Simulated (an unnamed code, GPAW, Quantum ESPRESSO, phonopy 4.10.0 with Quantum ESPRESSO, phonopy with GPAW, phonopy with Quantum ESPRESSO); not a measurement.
The system is ScB, space group Pm-3m.

```xyz
2
Lattice="2.9042 0.0000 0.0000 0.0000 2.9042 0.0000 0.0000 0.0000 2.9042" Properties=species:S:1:pos:R:3 pbc="T T T"
Sc    1.4521    1.4521    1.4521
B     0.0000    0.0000    0.0000
```

Computed with phonopy 4.10.0 with Quantum ESPRESSO 7.5: DFT LDA, scalar-relativistic, plane waves, JTH PAW pseudopotentials. Settings: X LDA, P JTH PAW, cutoff 40 Ry, smearing width 0.00735 Ry, 14×14×14 k-mesh, own relaxed cell on, 1×1×1 supercell, displacement 0.02 Å, n displaced cells 2.

No LO-TO term; unit eigenvectors of the mass-weighted matrix.

Q: Give the vibrational modes at Γ at this level of theory.

2 atoms give 6 modes, of which three are translations at zero and 3 are optical. In the optical mode the centre of mass rests, so B takes the share M(Sc)/(M(B) + M(Sc)) = 81 % of the kinetic energy. The highest mode in this list at Γ lies at 361.4 cm⁻¹.

The modes at Γ (shares of kinetic energy by element, %):

```
mode  frequency (cm⁻¹)  symmetry  Sc %  B %
   1               0.0       T1u    81   19
   2               0.0       T1u    81   19
   3               0.0       T1u    81   19
   4             361.4       T1u    19   81
   5             361.4       T1u    19   81
   6             361.4       T1u    19   81
```

Displacements in mode 4 (361.4 cm⁻¹), the largest set to 1:
```
Sc1  0.00 -0.01 -0.24
B2   0.00  0.05  1.00
```

Cost of the run (Quantum ESPRESSO, forces on displaced supercells, LDA, ScB, 2 atoms, k-mesh 14×14×14, supercell 1×1×1): 24 s of wall time on 4 threads of Arm Neoverse V2, shared host.

[Host names and launcher messages were left out of these logs when they were recorded.]

[Logs are printed without paths, hosts, clocks, repeated set-up lines and the standing remarks that a program may print on its own settings, such as how far it seeks lower states.]

[Hosts, paths, dates, database ids (printed as entryN), source tags and the programs' standing remarks are cut or masked in the printed files.]
